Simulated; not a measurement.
# SiGeH2 (chair-type functionalised monolayer): band edges against the vacuum level

How far do hybrids and GW move each band edge of SiGeH2 (chair-type functionalised monolayer) on an absolute scale?

Program: an electronic-structure code. Level of theory: density functionals and G0W0, plane waves, PAW, Coulomb interaction cut off across the vacuum. Results are calculated unless marked as measured.

### 1. The structure

The cell holds 4 atoms: 1 Si, 1 Ge and 2 H. Cell: a = 3.973 Å, b = 3.973 Å, c = 30.700 Å, α = 90.0°, β = 90.0°, γ = 120.0°. Vacuum lies along c.

The structure was relaxed with PBE. The runs that relaxed it are not among those shown. The Coulomb interaction is cut off across the vacuum.

### 2. PBE, 6×6×1 mesh

Levels along a band path, at the cheap level, show where the edges lie and whether the meshes to come will hold them.

This step: DFT, PBE, plane waves, PAW; PAW set soft_1.

Contents of input.yaml:

```yaml
crystal:
  lattice:
    - [3.9728191049, 0.0, 0.0]
    - [-1.9864095525, 3.4405622695, 0.0]
    - [0.0, 0.0, 30.7]
  atoms:
    - { symbol: Si, position: [0.3333333333, 0.6666666667, 0.5125844937] }
    - { symbol: Ge, position: [0.6666666667, 0.3333333333, 0.4890252892] }
    - { symbol: H, position: [0.3333333333, 0.6666666667, 0.5614593608] }
    - { symbol: H, position: [0.6666666667, 0.3333333333, 0.4385406392] }
  periodic: [true, true, false]
kpoints:
  mp_grid: { grid: [6, 6, 1] }
  band_path:
    path:
      - [0, 0, 0]
      - [0.5, 0, 0]
      - [0.3333333333333, 0.3333333333333, 0]
      - [0, 0, 0]
    npoints: 10
hamiltonian:
  xc: pbe
  pseudopotentials: { kind: paw, paw: { folder: soft_1 } }
scf:
  occupations: { method: fermi_dirac, width: 0.02 }
  n_extra_bands: 5
output:
  eigenvalues: true
  write_density: true
  write_potential: true
  elf: true
  volumetric_format: npy
```

Command:

```
dft run input.yaml --threads 4 --pin off --max-ram 17510MiB --backend cpu --events-out ev --progress --plain --runs-dir out
```

Numbers of over 12 decimals in the logs are rounded to 6 here.

Log:

```text
scf.n_extra_bands = 5 over 10 filled bands (N_el = 20.0): the run solves 15 bands
Engine: dft, x86_64-unknown-linux-gnu
Pseudopotentials: kind: paw
Pseudopotential: Si, paw, valence charge 4, recommended cutoff 420 eV (normal), soft_1/Si.paw
Pseudopotential: Ge, paw, valence charge 14, recommended cutoff 420 eV (normal), soft_1/Ge.paw
Pseudopotential: H, paw, valence charge 1, recommended cutoff 420 eV (normal), soft_1/H.paw
Functional definition: PBE
  parameter kappa = 0.804
  parameter beta = 0.066725
  exchange = pbe_x(kappa = kappa, mu = beta*pi^2/3)
  correlation = pbe_c(beta = beta)
Crystal: 4 atoms, lattice volume = 419.630 Å³
Basis set: ecut = 420 eV, 8251 PW (Γ)
Bands: 15, of which v1, the nominal top of the filled ones, is band 10 counted from 1 (9 counted from 0)
Symmetry: 6 space group operations
Space group: P3m1 (ITA 156), of the structure as read, at distance tolerance 7.5e-5 Å
k-points: 7 of 36 (time reversal used)
Non-local potential: Si, projectors of the file, l = 0: 2, l = 1: 2, l = 2: 1
Non-local potential: Ge, projectors of the file, l = 0: 2, l = 1: 2, l = 2: 3, l = 3: 1
Non-local potential: H, projectors of the file, l = 0: 2, l = 1: 1
PAW form: soft (Blöchl's): semilocal exchange-correlation on the pseudo side does not see the compensation charge
PAW one-centre angular grid: Si, 110 points (default); XC on 64 Gauss nodes
PAW one-centre angular grid: Ge, 590 points (default); XC on 64 Gauss nodes
PAW one-centre angular grid: H, 110 points (default); XC on 64 Gauss nodes
Initial density: superposition of atomic densities (neutral atoms: chi_scale 0, normalization atom)
Initial wavefunctions: pseudopotential atomic-orbital guess
Functional: x = pbe(κ = 0.804, μ = 0.219515), c = pbe(β = 0.066725)
SCF iter   1: F=—  HF=-4962.890571 eV  |F-HF|=—  |Δ(HF+E_count)|=         —  Δρ=2.40e-2  dr2=2.11e0  ethr=3.10e-3  ⟨swp⟩=11.6  Hψ=966  notcnv=0
preconditioner: auto → none  [insulator: Δε(μ)=1.937 eV  Ē_g=9.938 eV  σ=0.020 eV  W_gap=1.00  n_scr=16 (ndim 8)  ℏωp=5.7 eV  f_vac=0.780  D(μ)=0.00/eV (n_scr^D=0)  ε∞_Penn≈1.3]
SCF iter   2: F=—  HF=-4962.317121 eV  |F-HF|=—  |Δ(HF+E_count)|=   5.73e-1  Δρ=9.29e-3  dr2=3.07e-1  ethr=3.10e-3  ⟨swp⟩=3.1  Hψ=238  notcnv=0  defer=7
SCF iter   3: F=—  HF=-4962.257807 eV  |F-HF|=—  |Δ(HF+E_count)|=   5.93e-2  Δρ=1.87e-3  dr2=7.98e-2  ethr=1.53e-3  ⟨swp⟩=3.6  Hψ=212  notcnv=0  defer=7
SCF iter   4: F=—  HF=-4962.244722 eV  |F-HF|=—  |Δ(HF+E_count)|=   1.31e-2  Δρ=1.08e-3  dr2=1.44e-2  ethr=3.99e-4  ⟨swp⟩=4.0  Hψ=215  notcnv=0  defer=7
SCF iter   5: F=—  HF=-4962.242258 eV  |F-HF|=—  |Δ(HF+E_count)|=   2.46e-3  Δρ=4.45e-4  dr2=6.34e-4  ethr=7.18e-5  ⟨swp⟩=3.4  Hψ=195  notcnv=0  defer=7
SCF iter   6: F=—  HF=-4962.242288 eV  |F-HF|=—  |Δ(HF+E_count)|=   3.04e-5  Δρ=7.92e-5  dr2=1.44e-5  ethr=3.17e-6  ⟨swp⟩=3.1  Hψ=203  notcnv=0  defer=7
SCF iter   7: F=—  HF=-4962.242318 eV  |F-HF|=—  |Δ(HF+E_count)|=   2.97e-5  Δρ=2.20e-5  dr2=1.32e-6  ethr=7.22e-8  ⟨swp⟩=2.0  Hψ=172  notcnv=0  defer=7
SCF iter   8: F=-4962.242318 eV  HF=-4962.242318 eV  |F-HF|=1.31e-8  |Δ(HF+E_count)|=   4.69e-7  Δρ=4.27e-6  dr2=8.11e-8  ethr=5.00e-10  ⟨swp⟩=14.3  Hψ=705  notcnv=0
SCF 1 converged in 8 iterations: F = -4962.242318 eV  dr2 = 8.11e-8
[...]
NSCF: frozen V_eff on 31 k-points
WARN: The output density's exchange-correlation potential varies sharply where the density is thin. Do not read a vacuum level from v_tot or v_xc, or from such a field of the output density. On a cell that repeats whose density bears no net charge and no dipole along the vacuum's axis use v_es (v_loc + v_h of the components); under efield.dipole_correction with no amplitude use v_es + v_field, which holds any externa [...]
SCF converged after 8 iterations
Free energy (F): -4962.242318 eV
Harris-Foulkes:  -4962.242318 eV  (|F-HF|=1.31e-8)
Internal energy: -4962.242318 eV  (E = F + TS)
E sigma→0 (E₀):  -4962.242318 eV
Fermi energy:    -4.147831 eV
--- Per-component energies (eV) ---
  E_band       = -383.623453
  E_kinetic    = 158.703880
  E_local      = -20404.773512  (includes V_loc(G=0)·N_el)
  E_nonlocal   = 242.688756
  E_hartree    = 10025.386793
  E_xc         = -144.628222
  E_vxc        = -134.091266  (∫ρ·V_xc dr)
  E_paw        = -2527.399488  (= ΣΔE_a)
  E_vpaw       = -296.933706  (= ΣTr[D̂ρ^β])
  E_aug_tail   = -0.001864  (compensation charges beyond the density's cutoff)
  E_ewald      = 7687.781339
  E_smearing   = -0.000000  (= −TS)
  E_closure    = 0.000000  (closes the sum)
  Σ components = -4962.242318   (vs F -4962.242318, Δ=0.00e0)
--- Band table (eV; the first three rows and the last of 7) ---
  k-point 0: bands = [... 6 lower, -10.9944, -7.5102, -5.0521, -5.0521, -3.2574, -1.0955 (-1.0955°), -1.0178, -1.0178, ... 1 higher]
  k-point 1: bands = [... 6 lower, -10.9860, -7.5323, -6.8911, -5.5568, -2.3327, -0.9056 (-0.9055°), -0.6387 (-0.6387°), -0.0532, ... 1 higher]
  k-point 2: bands = [... 6 lower, -11.4157, -8.4338, -7.6215, -6.2499, -2.7956, -0.7461, -0.3492 (-0.3491°), 0.7241, ... 1 higher]
  k-point 6: bands = [... 6 lower, -12.5898, -8.3111, -8.0960, -7.9758, -0.8190, -0.4711, -0.1949, 1.6854, ... 1 higher]
  ° read free of the cell's end (the report's vacuum.weakly_bound_levels)
```

Run time: 1.5 s. Hardware: 4 threads of AMD EPYC 9R45, shared host; peak memory 0.61 GiB.

Reading the cycles: dr2 is the Hartree energy of the density residual (eV), the measure of convergence; HF is the Harris–Foulkes estimate of the energy, which meets the free energy F at convergence.

This step gave:

* filled bands: 10
* gap: 1.795 eV
* valence top at: Γ
* conduction bottom at: Γ
* least direct gap: 1.795 eV
* cell height: 30.7 Å
* thickness between outer atoms: 3.774 Å
* ionisation potential (top face): 5.035 eV
* electron affinity (top face): 3.240 eV

The gap is direct, at Γ.

The planar mean of the electrostatic potential energy by height above the sheet's middle:

height above the sheet's middle (Å), planar mean of the electrostatic potential energy (eV) and a bar from the least value:
```
     -8.5        0.0 ##############################
     -8.0        0.0 ##############################
     -7.5        0.0 ##############################
     -7.0        0.0 ##############################
     -6.5        0.0 ##############################
     -6.0        0.0 ##############################
     -5.5        0.0 ##############################
     -5.0        0.0 ##############################
     -4.5        0.0 ##############################
     -4.0        0.0 ##############################
     -3.5        0.0 ##############################
     -3.0       -0.1 ##############################
     -2.5       -0.4 #############################
     -2.0       -2.0 ##########################
     -1.5       -2.1 #########################
     -1.0       -5.6 #################
     -0.5       -9.5 #########
      0.0      -13.4 
      0.5      -11.1 #####
      1.0       -6.3 ################
      1.5       -2.2 #########################
      2.0       -2.0 ##########################
      2.5       -0.5 #############################
      3.0       -0.1 ##############################
      3.5        0.0 ##############################
      4.0        0.0 ##############################
      4.5        0.0 ##############################
      5.0        0.0 ##############################
      5.5        0.0 ##############################
      6.0        0.0 ##############################
      6.5        0.0 ##############################
      7.0        0.0 ##############################
      7.5        0.0 ##############################
      8.0        0.0 ##############################
      8.5        0.0 ##############################
```

### 3. HSE06, 3×3×1 mesh

HSE06 mixes in a quarter of exact exchange at short range. Exchange couples all pairs of k points, which makes a full band path dear, so levels are read on the mesh and at chosen points.

This step: DFT, HSE06, plane waves, PAW; PAW set soft_1.

Contents of input.yaml:

```yaml
crystal:
  lattice:
    - [3.9728191049, 0.0, 0.0]
    - [-1.9864095525, 3.4405622695, 0.0]
    - [0.0, 0.0, 30.7]
  atoms:
    - { symbol: Si, position: [0.3333333333, 0.6666666667, 0.5125844937] }
    - { symbol: Ge, position: [0.6666666667, 0.3333333333, 0.4890252892] }
    - { symbol: H, position: [0.3333333333, 0.6666666667, 0.5614593608] }
    - { symbol: H, position: [0.6666666667, 0.3333333333, 0.4385406392] }
  periodic: [true, true, false]
kpoints:
  mp_grid: { grid: [3, 3, 1] }
  band_path:
    path: [[0.0, 0.0, 0.0], [0.5, 0.0, 0.0], [0.3333333333, 0.3333333333, 0.0]]
    npoints: 1
hamiltonian:
  xc: hse06
  pseudopotentials: { kind: paw, paw: { folder: soft_1 } }
scf:
  occupations: { method: fixed }
  n_extra_bands: 5
  convergence: { dr2_threshold: 1.0e-10 }
output:
  eigenvalues: true
```

Log:

```text
[...]
davidson cushion auto → on  (no smearing: the cushion is to keep the highest requested band from converging to the state above it; pin scf.eigensolver.cushion to override)
Crystal: 4 atoms, lattice volume = 419.630 Å³
Basis set: ecut = 420 eV, 8251 PW (Γ)
Bands: 15, of which v1, the nominal top of the filled ones, is band 10 counted from 1 (9 counted from 0)
Symmetry: 6 space group operations
[...]
k-points: 3 of 9 (time reversal used)
[...]
iter 1 solved again at ethr=1.09e-2 eV; its pass at ethr=1.00e-1 eV (dr2=2.18e0 eV) is discarded
[...]
SCF iter   6: F=-4961.917176 eV  HF=-4961.917184 eV  |F-HF|=8.76e-6  |Δ(HF+E_count)|=   5.68e-5  Δρ=1.32e-4  dr2=4.87e-5  ethr=1.95e-6  ⟨swp⟩=4.3  Hψ=159  notcnv=0  defer=1
SCF 1 stopped early in 6 iterations: F = -4961.917176 eV  dr2 = 4.87e-5
[...]
SCF 3 converged in 7 iterations: F = -4963.393992 eV  dr2 = 4.49e-11
hybrid outer 2: dexx = +2.886e-7 eV, tail = 9.23e-9 eV, Δε = 2.02e-3 eV (about 5.45e-5 eV left of the loop's levels)
NSCF: frozen V_eff on 3 k-points
hybrid SCF converged: 2 outer / 14 inner (+6 warm-up), last move |dexx| = 2.89e-7 eV, tail = 9.23e-9 eV
Stability not checked: this state was not tested for a lower state beside it, because the functional holds exact exchange (a hybrid, or Hartree-Fock), whose exchange loop this test does not read (fock_operator; see scf.lower_state_search)
Free energy (F): -4963.393992 eV
Frozen-core exchange: fock
[...]
Internal energy: -4963.393992 eV  (E = F + TS)
E sigma→0 (E₀):  -4963.393992 eV
Fermi energy:    -5.474808 eV
[...]
--- Band table (eV) ---
  k-point 0: bands = [... 6 lower, -12.0295, -8.2346, -5.4748, -5.4748, -2.7955, -0.7960, -0.5174, -0.5174, ... 1 higher]
  k-point 1: bands = [... 6 lower, -12.4608, -9.1488, -8.3515, -6.7593, -2.4017, -0.3538, 0.1331, 0.9115, ... 1 higher]
  k-point 2: bands = [... 6 lower, -13.7923, -8.9416, -8.8644, -8.7121, -0.4276, 0.0407, 0.2812, 2.4058, ... 1 higher]
  the weakly bound empty levels are not read free of the cell's end (exact_exchange)
```

It took 7.1 s on 4 threads; peak memory 1 GiB; 23 s of CPU time.

Numbers from this step:

```
gap                             : 2.679 eV
valence top at                  : Γ
conduction bottom at            : Γ
least direct gap                : 2.679 eV
cell height                     : 30.7 Å
thickness between outer atoms   : 3.774 Å
ionisation potential (top face) : 5.453 eV
electron affinity (top face)    : 2.774 eV
exact-exchange fraction         : 0.25
```

The gap stands +0.88 eV against PBE.

### 4. PBE0, 3×3×1 mesh

PBE0 differs from HSE06 by long-range exchange, so the pair shows what that tail is worth.

This step: DFT, PBE0, plane waves, PAW; PAW set soft_1.

input.yaml: that of step 3 with these lines changed.

```diff
@@ -17,3 +17,3 @@
 hamiltonian:
-  xc: hse06
+  xc: pbe0
   pseudopotentials: { kind: paw, paw: { folder: soft_1 } }
@@ -22,3 +22,2 @@
   n_extra_bands: 5
-  convergence: { dr2_threshold: 1.0e-10 }
 output:
```

Log:

```text
[...]
Crystal: 4 atoms, lattice volume = 419.630 Å³
Basis set: ecut = 420 eV, 8251 PW (Γ)
Bands: 15, of which v1, the nominal top of the filled ones, is band 10 counted from 1 (9 counted from 0)
Symmetry: 6 space group operations
[...]
k-points: 3 of 9 (time reversal used)
[...]
Internal energy: -4963.587717 eV  (E = F + TS)
E sigma→0 (E₀):  -4963.587717 eV
Fermi energy:    -5.843764 eV
[...]
--- Band table (eV) ---
  k-point 0: bands = [... 6 lower, -12.4558, -8.6263, -5.8438, -5.8438, -2.4406, -0.5154, -0.1488, -0.1488, ... 1 higher]
  k-point 1: bands = [... 6 lower, -12.8843, -9.5505, -8.7438, -7.1396, -2.0472, -0.0007, 0.4895, 1.1612, ... 1 higher]
  k-point 2: bands = [... 6 lower, -14.2227, -9.3355, -9.2641, -9.1085, -0.0647, 0.4104, 0.6524, 2.7597, ... 1 higher]
  the weakly bound empty levels are not read free of the cell's end (exact_exchange)
[key lines of the parts left out:]
Free energy (F): -4963.587717 eV
```

Run time: 7 s. Hardware: 4 threads; peak memory 1 GiB; 23 s of CPU time.

Numbers from this step:

```yaml
gap: 3.403 eV
valence_top_at: Γ
conduction_bottom_at: Γ
least_direct_gap: 3.403 eV
ionisation_potential_top_face: 5.822 eV
electron_affinity_top_face: 2.419 eV
```

The gap stands +1.61 eV against PBE.

### 5. G0W0@PBE, 143 bands, 6×6×1 mesh

G0W0 replaces the xc potential by the self-energy, built once from these orbitals. Only a window of levels is corrected, while the sums run over the empty bands that the input names. This step takes PAW set soft_1 files.

This step: G0W0 on PBE, plane waves, PAW; PAW set soft_1.

input.yaml: that of step 4 with these lines changed.

```diff
@@ -12,8 +12,5 @@
 kpoints:
-  mp_grid: { grid: [3, 3, 1] }
-  band_path:
-    path: [[0.0, 0.0, 0.0], [0.5, 0.0, 0.0], [0.3333333333, 0.3333333333, 0.0]]
-    npoints: 1
+  mp_grid: { grid: [6, 6, 1] }
 hamiltonian:
-  xc: pbe0
+  xc: pbe
   pseudopotentials: { kind: paw, paw: { folder: soft_1 } }
@@ -21,4 +18,7 @@
   occupations: { method: fixed }
-  n_extra_bands: 5
-output:
-  eigenvalues: true
+gw:
+  n_empty_bands: 133
+  ecut_chi: 27.0
+  qp_bands: [v2, c2]
+  qp_kpoints: band_edges
+  screening: { model: contour_deformation }
```

Log:

```text
[...]
Crystal: 4 atoms, lattice volume = 419.630 Å³
Basis set: ecut = 420 eV, 8251 PW (Γ)
Bands: 14, of which v1, the nominal top of the filled ones, is band 10 counted from 1 (9 counted from 0)
Symmetry: 6 space group operations
[...]
k-points: 7 of 36 (time reversal used)
[...]
1    12     -0.9057    -4.4556    -2.7782    -8.0540  0.7682    -0.0523    -0.0854  root
[...]
4     9     -7.6372   -16.0452     2.8585   -12.4143  0.7198    -8.4391    -8.4096  root
     4    10     -6.6039   -14.4900     1.8268   -12.3281  0.7231    -6.9437    -6.9389  root
     4    11     -1.1860    -6.0697    -3.2383   -10.1957  0.7457    -0.2551    -0.2983  root
     4    12     -1.0832    -6.5735    -3.3191   -10.8160  0.7357    -0.1115    -0.1599  root
[key lines of the parts left out:]
SCF converged after 8 iterations
Free energy (F): -4962.242318 eV
Fermi energy:    -5.052354 eV
```

Run time: 10 s. Hardware: 4 threads; peak memory 1.4 GiB; 37 s of CPU time.

Numbers from this step:

* bands summed: 143
* plane waves in the screening matrix: 141
* G0W0 gap on the mesh: 2.942 eV
* k of the valence top: 0, 0, 0
* k of the conduction bottom: 0, 0, 0
* starting gap on the mesh: 1.795 eV
* least direct G0W0 gap on the computed points: 2.942 eV

The gap on the mesh goes from 1.79 eV to 2.94 eV, a correction of +1.15 eV. Between the two edge states, bare exchange in place of the xc potential would open the gap by 5.40 eV, and correlation takes back 4.25 eV.

(Continued in part 2 of 2.)

[Paths, hosts, dates, memory and timing lines, banners, echoed tables and standing remarks are left out of the program output.]

[Logs are printed without paths, hosts, clocks, repeated set-up lines and the standing remarks that a program may print on its own settings, such as how far it seeks lower states.]

[Runs of the session that timed out or met a known fault of the program may be left out.]

[Cells called generated may have been cut or substituted from an entry of the Crystallography Open Database or the Materials Project.]

[Hosts, paths, dates, database ids (printed as entryN), source tags and the programs' standing remarks are cut or masked in the printed files.]
